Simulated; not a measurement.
# Cs on Pt(100): change of the work function, part 2 of 3

Aim: the work function of Pt(100) at several coverages of Cs (hollow site), and the dipole that each adsorbate carries.

Plane-wave DFT, PBE, built-in PAW.

So far, work function, upper face (eV): step 2 (the clean slab) 5.66.

**3. Adsorbate added, k-mesh 4×4×1, coverage 0.111 ML**

System of this step: Cs/Pt(100). The cell holds 37 atoms: 36 Pt and 1 Cs. Cell: a = 8.316 Å, b = 8.316 Å, c = 27.326 Å, α = 90.0°, β = 90.0°, γ = 90.0°. Vacuum lies along c.

The clean slab as it ended is repeated in the plane and the adsorbate is set on one face; the cell's size fixes the coverage, and the k-mesh shrinks with it to keep the sampling density about even. Adsorbate and upper layers relax, since the dipole depends on the height.

File input.yaml:

```yaml
crystal:
  lattice:
    - [8.3155757469, 0.0, 0.0]
    - [0.0, 8.3155757469, 0.0]
    - [0.0, 0.0, 27.3263834913]
  atoms:
    - { symbol: Pt, position: [0.1666666667, 0.1666666667, 0.3293520346] }
    - { symbol: Pt, position: [0.0, 0.0, 0.4010775887] }
    - { symbol: Pt, position: [0.1666666667, 0.1666666667, 0.474452035] }
    - { symbol: Pt, position: [0.0, 0.0, 0.5466692615] }
    - { symbol: Pt, position: [0.1666666667, 0.5, 0.3293520346] }
    - { symbol: Pt, position: [0.0, 0.3333333333, 0.4010775887] }
    - { symbol: Pt, position: [0.1666666667, 0.5, 0.474452035] }
    - { symbol: Pt, position: [0.0, 0.3333333333, 0.5466692615] }
    - { symbol: Pt, position: [0.1666666667, 0.8333333333, 0.3293520346] }
    - { symbol: Pt, position: [0.0, 0.6666666667, 0.4010775887] }
    - { symbol: Pt, position: [0.1666666667, 0.8333333333, 0.474452035] }
    - { symbol: Pt, position: [0.0, 0.6666666667, 0.5466692615] }
    - { symbol: Pt, position: [0.5, 0.1666666667, 0.3293520346] }
    - { symbol: Pt, position: [0.3333333333, 0.0, 0.4010775887] }
    - { symbol: Pt, position: [0.5, 0.1666666667, 0.474452035] }
    - { symbol: Pt, position: [0.3333333333, 0.0, 0.5466692615] }
    - { symbol: Pt, position: [0.5, 0.5, 0.3293520346] }
    - { symbol: Pt, position: [0.3333333333, 0.3333333333, 0.4010775887] }
    - { symbol: Pt, position: [0.5, 0.5, 0.474452035] }
    - { symbol: Pt, position: [0.3333333333, 0.3333333333, 0.5466692615] }
    - { symbol: Pt, position: [0.5, 0.8333333333, 0.3293520346] }
    - { symbol: Pt, position: [0.3333333333, 0.6666666667, 0.4010775887] }
    - { symbol: Pt, position: [0.5, 0.8333333333, 0.474452035] }
    - { symbol: Pt, position: [0.3333333333, 0.6666666667, 0.5466692615] }
    - { symbol: Pt, position: [0.8333333333, 0.1666666667, 0.3293520346] }
    - { symbol: Pt, position: [0.6666666667, 0.0, 0.4010775887] }
    - { symbol: Pt, position: [0.8333333333, 0.1666666667, 0.474452035] }
    - { symbol: Pt, position: [0.6666666667, 0.0, 0.5466692615] }
    - { symbol: Pt, position: [0.8333333333, 0.5, 0.3293520346] }
    - { symbol: Pt, position: [0.6666666667, 0.3333333333, 0.4010775887] }
    - { symbol: Pt, position: [0.8333333333, 0.5, 0.474452035] }
    - { symbol: Pt, position: [0.6666666667, 0.3333333333, 0.5466692615] }
    - { symbol: Pt, position: [0.8333333333, 0.8333333333, 0.3293520346] }
    - { symbol: Pt, position: [0.6666666667, 0.6666666667, 0.4010775887] }
    - { symbol: Pt, position: [0.8333333333, 0.8333333333, 0.474452035] }
    - { symbol: Pt, position: [0.6666666667, 0.6666666667, 0.5466692615] }
    - { symbol: Cs, position: [0.1666666667, 0.1666666667, 0.6706479654] }
kpoints:
  mp_grid: { grid: [4, 4, 1] }
hamiltonian:
  xc: pbe
scf:
  occupations: { method: fermi_dirac, width: 0.1 }
  convergence: { dr2_threshold: 1.0e-08 }
efield:
  axis: 3
  dipole_correction: true
  ramp_position: 0.97
  ramp_width: 0.06
relax:
  f_tol: 0.02
  max_steps: 60
  constraints:
    - { sites: [0, 1, 4, 5, 8, 9, 12, 13, 16, 17, 20, 21, 24, 25, 28, 29, 32, 33] }
output:
  write_potential: true
  write_density: true
  volumetric_format: npy
```

The run is started by

```sh
$ dft run input.yaml --threads 4 --pin off --max-ram 16384MiB --backend cpu --events-out ev --progress --plain --runs-dir out
```

Numbers of over 12 decimals in the logs are rounded to 6 here.

Log:

```text
[...]
Crystal: 37 atoms, lattice volume = 1889.587 Å³
Basis set: ecut = 420 eV, 36875 PW (Γ), exchange–correlation on 120×120×384 points (8 copies of the dense FFT grid, shifted against one another)
Bands: 395, of which v1, the nominal top of the filled ones, is band 329 counted from 1 (328 counted from 0)
Symmetry: 8 space group operations
[...]
k-points: 6 of 16
[...]
SCF iter   1: F=—  HF=-456487.423779 eV  |F-HF|=—  |Δ(HF+E_count)|=         —  Δρ=9.31e-3  dr2=1.72e1  ethr=1.77e-3  p=1.420 e·Å  D=1.36e-1 V/Å  ΔV_dip=-3.72 eV  dr2_dipole=2.92e0  V_vac-E_F(+/−)=1.40/5.11 eV  ⟨swp⟩=7.3  Hψ=9717  notcnv=0  defer=76
[...]
SCF iter  13: F=-456486.985092 eV  HF=-456486.985092 eV  |F-HF|=6.87e-9  |Δ(HF+E_count)|=   5.98e-8  Δρ=2.12e-7  dr2=2.72e-9  ethr=1.52e-12  p=1.409 e·Å  D=1.35e-1 V/Å  ΔV_dip=-3.69 eV  dr2_dipole=3.13e-11  V_vac-E_F(+/−)=1.98/5.66 eV  ⟨swp⟩=9.0  Hψ=14267  notcnv=0
SCF 1 converged in 13 iterations: F = -456486.985092 eV  dr2 = 2.72e-9
[...]
relax step   1: F+E_penalty+E_count = -456486.98509227 eV  Δ(F+E_penalty+E_count) = +0.000e0 eV  max|allowed force component| = 7.740e-1 eV/Å  Δτ_max = 0.0000 Å  (13 SCF iters, accepted)
[...]
SCF iter  11: F=-456487.079511 eV  HF=-456487.079511 eV  |F-HF|=9.02e-9  |Δ(HF+E_count)|=   1.97e-8  Δρ=2.89e-7  dr2=4.95e-9  ethr=1.52e-12  p=1.308 e·Å  D=1.25e-1 V/Å  ΔV_dip=-3.42 eV  dr2_dipole=4.40e-13  V_vac-E_F(+/−)=2.24/5.67 eV  ⟨swp⟩=8.0  Hψ=13542  notcnv=0
SCF 2 converged in 11 iterations: F = -456487.079511 eV  dr2 = 4.95e-9
[...]
relax step   2: F+E_penalty+E_count = -456487.07951086 eV  Δ(F+E_penalty+E_count) = -9.442e-2 eV  max|allowed force component| = 5.969e-1 eV/Å  Δτ_max = 0.1330 Å  (11 SCF iters, accepted)
SCF iter   1: F=—  HF=-456487.177729 eV  |F-HF|=—  |Δ(HF+E_count)|=         —  Δρ=1.30e-3  dr2=1.67e-1  ethr=6.56e-4  p=1.308 e·Å  D=1.25e-1 V/Å  ΔV_dip=-3.42 eV  dr2_dipole=5.15e-2  V_vac-E_F(+/−)=2.25/5.67 eV  ⟨swp⟩=6.7  Hψ=5675  notcnv=0  defer=37
[...]
SCF iter  11: F=-456487.168413 eV  HF=-456487.168413 eV  |F-HF|=1.66e-8  |Δ(HF+E_count)|=   4.12e-8  Δρ=3.21e-7  dr2=4.83e-9  ethr=1.52e-12  p=1.172 e·Å  D=1.12e-1 V/Å  ΔV_dip=-3.07 eV  dr2_dipole=3.48e-11  V_vac-E_F(+/−)=2.60/5.66 eV  ⟨swp⟩=9.0  Hψ=14818  notcnv=0
SCF 3 converged in 11 iterations: F = -456487.168413 eV  dr2 = 4.83e-9
relax step   3: F+E_penalty+E_count = -456487.16841284 eV  Δ(F+E_penalty+E_count) = -8.890e-2 eV  max|allowed force component| = 2.362e-1 eV/Å  Δτ_max = 0.1958 Å  (11 SCF iters, accepted)
[...]
relax step   4: F+E_penalty+E_count = -456487.17987159 eV  Δ(F+E_penalty+E_count) = -1.146e-2 eV  max|allowed force component| = 8.989e-2 eV/Å  Δτ_max = 0.1420 Å  (11 SCF iters, accepted)
SCF iter   1: F=—  HF=-456487.181156 eV  |F-HF|=—  |Δ(HF+E_count)|=         —  Δρ=2.49e-4  dr2=7.20e-3  ethr=7.55e-6  p=1.083 e·Å  D=1.04e-1 V/Å  ΔV_dip=-2.83 eV  dr2_dipole=2.57e-3  V_vac-E_F(+/−)=2.83/5.66 eV  ⟨swp⟩=6.0  Hψ=5681  notcnv=0  defer=49
[...]
SCF iter   9: F=-456487.181500 eV  HF=-456487.181500 eV  |F-HF|=1.77e-8  |Δ(HF+E_count)|=   6.24e-8  Δρ=4.04e-7  dr2=9.15e-9  ethr=1.52e-12  p=1.108 e·Å  D=1.06e-1 V/Å  ΔV_dip=-2.90 eV  dr2_dipole=1.20e-10  V_vac-E_F(+/−)=2.76/5.66 eV  ⟨swp⟩=7.8  Hψ=15692  notcnv=0
SCF 5 converged in 9 iterations: F = -456487.181500 eV  dr2 = 9.15e-9
relax step   5: F+E_penalty+E_count = -456487.18149958 eV  Δ(F+E_penalty+E_count) = -1.628e-3 eV  max|allowed force component| = 8.066e-3 eV/Å  Δτ_max = 0.0388 Å  (9 SCF iters, accepted)
NSCF: frozen V_eff on 6 k-points
[...]
SCF converged after 9 iterations
Free energy (F): -456487.181500 eV
[...]
Internal energy: -456485.134376 eV  (E = F + TS)
E sigma→0 (E₀):  -456486.157938 eV
Entropy (-TS):   -2.047124 eV (-55.328 meV/atom)
Fermi energy:    3.933741 eV
Dipole field:    D = 0.106072 V/Å  (p = 1.107664 e·Å, saw-weighted, corrected)
Work function:   Φ+ = 2.7632 eV   Φ− = 5.6618 eV
[...]
--- Forces (eV/Å), atoms counted from 1 ---
  atom   1  Pt     0.00000000     0.00000000    -0.08980673
  atom   2  Pt    -0.00451077    -0.00451077     0.11885208
  atom   3  Pt     0.00000000     0.00000000     0.00213763
  atom   4  Pt     0.00094745     0.00094745     0.00094430
  atom   5  Pt     0.00000000     0.00305593    -0.08959303
  atom   6  Pt    -0.00451077     0.00451077     0.11885208
  atom   7  Pt     0.00000000    -0.00361503     0.00005175
  atom   8  Pt     0.00094745    -0.00094745     0.00094430
  atom   9  Pt     0.00000000    -0.00305593    -0.08959303
  atom  10  Pt    -0.00116855     0.00000000     0.08491879
  atom  11  Pt     0.00000000     0.00361503     0.00005175
  atom  12  Pt    -0.00101533     0.00000000     0.00105215
  atom  13  Pt     0.00305593     0.00000000    -0.08959303
  atom  14  Pt     0.00451077    -0.00451077     0.11885208
  atom  15  Pt    -0.00361503     0.00000000     0.00005175
  atom  16  Pt    -0.00094745     0.00094745     0.00094430
  atom  17  Pt     0.00434720     0.00434720    -0.09317973
  atom  18  Pt     0.00451077     0.00451077     0.11885208
  atom  19  Pt    -0.00217119    -0.00217119    -0.00109709
  atom  20  Pt    -0.00094745    -0.00094745     0.00094430
  atom  21  Pt     0.00434720    -0.00434720    -0.09317973
  atom  22  Pt     0.00116855     0.00000000     0.08491879
  atom  23  Pt    -0.00217119     0.00217119    -0.00109709
  atom  24  Pt     0.00101533     0.00000000     0.00105215
  atom  25  Pt    -0.00305593     0.00000000    -0.08959303
  atom  26  Pt     0.00000000    -0.00116855     0.08491879
  atom  27  Pt     0.00361503     0.00000000     0.00005175
  atom  28  Pt     0.00000000    -0.00101533     0.00105215
  atom  29  Pt    -0.00434720     0.00434720    -0.09317973
  atom  30  Pt     0.00000000     0.00116855     0.08491879
  atom  31  Pt     0.00217119    -0.00217119    -0.00109709
  atom  32  Pt     0.00000000     0.00101533     0.00105215
  atom  33  Pt    -0.00434720    -0.00434720    -0.09317973
  atom  34  Pt    -0.00000000     0.00000000     0.00540405
  atom  35  Pt     0.00217119     0.00217119    -0.00109709
  atom  36  Pt    -0.00000000     0.00000000     0.00247287
  atom  37  Cs     0.00000000     0.00000000    -0.00806622
  max |Σ_I F_I| component: 6.15e-5 eV/Å
--- Band table (eV; the first three rows and the last of 6) ---
  k-point 0: bands = [... 325 lower, 3.5902, 3.6073, 3.8638, 3.8652, 3.8689, 3.8689, 3.9105, 3.9812, ... 62 higher]
  k-point 1: bands = [... 325 lower, 3.8511, 3.8599, 3.9129, 3.9225, 3.9370, 3.9428, 3.9554, 3.9643, ... 62 higher]
  k-point 2: bands = [... 325 lower, 3.8620, 3.9038, 3.9080, 3.9312, 3.9331, 3.9382, 3.9432, 4.0865, ... 62 higher]
  k-point 5: bands = [... 325 lower, 3.9580, 3.9580, 3.9601, 4.0913, 4.0913, 4.0945, 4.0953, 4.4662, ... 62 higher]
--- Relaxed structure (5 steps of the walk, 5 accepted, 0 SCFs on fresh bases) ---
  F+E_penalty+E_count = -456487.18149958 eV   max|allowed force component| = 8.066e-3 eV/Å
  atoms:
    - { symbol: Pt, position: [0.166667, 0.166667, 0.329352] }
    - { symbol: Pt, position: [1.6666659794015235e-11, 1.6666659794015235e-11, 0.401078] }
    - { symbol: Pt, position: [0.166667, 0.166667, 0.474586] }
    - { symbol: Pt, position: [-0.000402406, -0.000402406, 0.546889] }
    - { symbol: Pt, position: [0.166667, 0.500000, 0.329352] }
    - { symbol: Pt, position: [1.6666659794015235e-11, 0.333333, 0.401078] }
    - { symbol: Pt, position: [0.166667, 0.500315, 0.474615] }
    - { symbol: Pt, position: [-0.000402406, 0.333736, 0.546889] }
    - { symbol: Pt, position: [0.166667, 0.833333, 0.329352] }
    - { symbol: Pt, position: [1.6666659794015235e-11, 0.666667, 0.401078] }
    - { symbol: Pt, position: [0.166667, 0.833018, 0.474615] }
    - { symbol: Pt, position: [-9.933049574353868e-5, 0.666667, 0.547179] }
    - { symbol: Pt, position: [0.500000, 0.166667, 0.329352] }
    - { symbol: Pt, position: [0.333333, 1.6666659794015235e-11, 0.401078] }
    - { symbol: Pt, position: [0.500315, 0.166667, 0.474615] }
    - { symbol: Pt, position: [0.333736, -0.000402406, 0.546889] }
    - { symbol: Pt, position: [0.500000, 0.500000, 0.329352] }
    - { symbol: Pt, position: [0.333333, 0.333333, 0.401078] }
    - { symbol: Pt, position: [0.500364, 0.500364, 0.474557] }
    - { symbol: Pt, position: [0.333736, 0.333736, 0.546889] }
    - { symbol: Pt, position: [0.500000, 0.833333, 0.329352] }
    - { symbol: Pt, position: [0.333333, 0.666667, 0.401078] }
    - { symbol: Pt, position: [0.500364, 0.832970, 0.474557] }
    - { symbol: Pt, position: [0.333433, 0.666667, 0.547179] }
    - { symbol: Pt, position: [0.833333, 0.166667, 0.329352] }
    - { symbol: Pt, position: [0.666667, 1.6666659794015235e-11, 0.401078] }
    - { symbol: Pt, position: [0.833018, 0.166667, 0.474615] }
    - { symbol: Pt, position: [0.666667, -9.933049574353868e-5, 0.547179] }
    - { symbol: Pt, position: [0.833333, 0.500000, 0.329352] }
    - { symbol: Pt, position: [0.666667, 0.333333, 0.401078] }
    - { symbol: Pt, position: [0.832970, 0.500364, 0.474557] }
    - { symbol: Pt, position: [0.666667, 0.333433, 0.547179] }
    - { symbol: Pt, position: [0.833333, 0.833333, 0.329352] }
    - { symbol: Pt, position: [0.666667, 0.666667, 0.401078] }
    - { symbol: Pt, position: [0.832970, 0.832970, 0.474557] }
    - { symbol: Pt, position: [0.666667, 0.666667, 0.547156] }
    - { symbol: Cs, position: [0.166667, 0.166667, 0.654839] }
```

Elapsed: 17 min, on 4 threads of Arm Neoverse V1, shared host; peak memory 13 GiB.

Step by step:

| step | energy less that of the first step (eV) | largest force component (eV/Å) |
| --- | --- | --- |
| 1 | 0.0000 | 0.7740 |
| 2 | -0.0944 | 0.5969 |
| 3 | -0.1833 | 0.2362 |
| 4 | -0.1948 | 0.0899 |
| 5 | -0.1964 | 0.0081 |

The run keeps the 8 symmetry operations that it works with, so distortions that break them were not tested.

The atoms that moved most (Å):

| atom | dx | dy | dz | length |
| --- | --- | --- | --- | --- |
| Cs37 | 0.000 | 0.000 | -0.432 | 0.432 |
| Pt12 | -0.001 | 0.000 | 0.014 | 0.014 |
| Pt28 | 0.000 | -0.001 | 0.014 | 0.014 |
| Pt24 | 0.001 | 0.000 | 0.014 | 0.014 |
| Pt32 | 0.000 | 0.001 | 0.014 | 0.014 |
| Pt36 | 0.000 | 0.000 | 0.013 | 0.013 |
| Pt4 | -0.003 | -0.003 | 0.006 | 0.008 |
| Pt16 | 0.003 | -0.003 | 0.006 | 0.008 |

Final coordinates:

```
Pt Cs
1.0
     8.31558    0.00000    0.00000
     0.00000    8.31558    0.00000
     0.00000    0.00000   27.32638
Pt Cs
36 1
Direct
  0.16667 0.16667 0.32935
  0.00000 0.00000 0.40108
  0.16667 0.16667 0.47459
  0.99960 0.99960 0.54689
  0.16667 0.50000 0.32935
  0.00000 0.33333 0.40108
  0.16667 0.50031 0.47462
  0.99960 0.33374 0.54689
  0.16667 0.83333 0.32935
  0.00000 0.66667 0.40108
  0.16667 0.83302 0.47462
  0.99990 0.66667 0.54718
  0.50000 0.16667 0.32935
  0.33333 0.00000 0.40108
  0.50031 0.16667 0.47462
  0.33374 0.99960 0.54689
  0.50000 0.50000 0.32935
  0.33333 0.33333 0.40108
  0.50036 0.50036 0.47456
  0.33374 0.33374 0.54689
  0.50000 0.83333 0.32935
  0.33333 0.66667 0.40108
  0.50036 0.83297 0.47456
  0.33343 0.66667 0.54718
  0.83333 0.16667 0.32935
  0.66667 0.00000 0.40108
  0.83302 0.16667 0.47462
  0.66667 0.99990 0.54718
  0.83333 0.50000 0.32935
  0.66667 0.33333 0.40108
  0.83297 0.50036 0.47456
  0.66667 0.33343 0.54718
  0.83333 0.83333 0.32935
  0.66667 0.66667 0.40108
  0.83297 0.83297 0.47456
  0.66667 0.66667 0.54716
  0.16667 0.16667 0.65484
```

Numbers from this step:

| Property | Result |
| --- | --- |
| energy at zero smearing | -456486.1579 eV |
| work function, upper face | 2.763 eV |
| work function, lower face | 5.662 eV |
| dipole along the normal | 1.108 e·Å |
| step between the vacuum levels | -2.899 eV |

Running mean over 1.96 Å of the planar mean; the ramp of the sawtooth is left out. The electron's electrostatic potential energy less the Fermi level by z:

| z (Å) | electron's electrostatic potential energy less the Fermi level (eV) |
| --- | --- |
| 3.5 | 5.66 |
| 4.0 | 5.66 |
| 4.5 | 5.66 |
| 5.0 | 5.66 |
| 5.5 | 5.65 |
| 6.0 | 5.62 |
| 6.5 | 5.49 |
| 7.0 | 4.96 |
| 7.5 | 2.59 |
| 8.0 | -3.02 |
| 8.5 | -8.77 |
| 9.0 | -11.3 |
| 9.5 | -11.8 |
| 10.0 | -12.0 |
| 10.5 | -12.1 |
| 11.0 | -12.1 |
| 11.5 | -11.8 |
| 12.0 | -11.7 |
| 12.5 | -11.9 |
| 13.0 | -12.1 |
| 13.5 | -11.9 |
| 14.0 | -11.7 |
| 14.5 | -11.6 |
| 15.0 | -11.1 |
| 15.5 | -8.41 |
| 16.0 | -2.79 |
| 16.5 | 1.88 |
| 17.0 | 2.96 |
| 17.5 | 2.49 |
| 18.0 | 2.03 |
| 18.5 | 2.00 |
| 19.0 | 2.24 |
| 19.5 | 2.54 |
| 20.0 | 2.71 |
| 20.5 | 2.75 |
| 21.0 | 2.76 |
| 21.5 | 2.76 |
| 22.0 | 2.76 |
| 22.5 | 2.76 |
| 23.0 | 2.76 |
| 23.5 | 2.76 |
| 24.0 | 2.76 |

The relaxation took 5 steps and lowered the energy by 0.20 eV; the largest force on the free atoms ends at 0.0081 eV/Å.

The covered face has 2.76 eV, -2.89 eV against the clean one; the bare back face has moved by +0.01 eV, a measure of how thin the slab is.

(Continued in part 3 of 3.)

[Logs are printed without paths, hosts, clocks, repeated set-up lines and the standing remarks that a program may print on its own settings, such as how far it seeks lower states.]

[Hosts, paths, dates, database ids (printed as entryN), source tags and the programs' standing remarks are cut or masked in the printed files.]

[Maps of the electrostatic potential energy from the program leave out the sawtooth potential of an applied field or a dipole correction, so their vacuum need not be flat; planar profiles and work functions include it.]
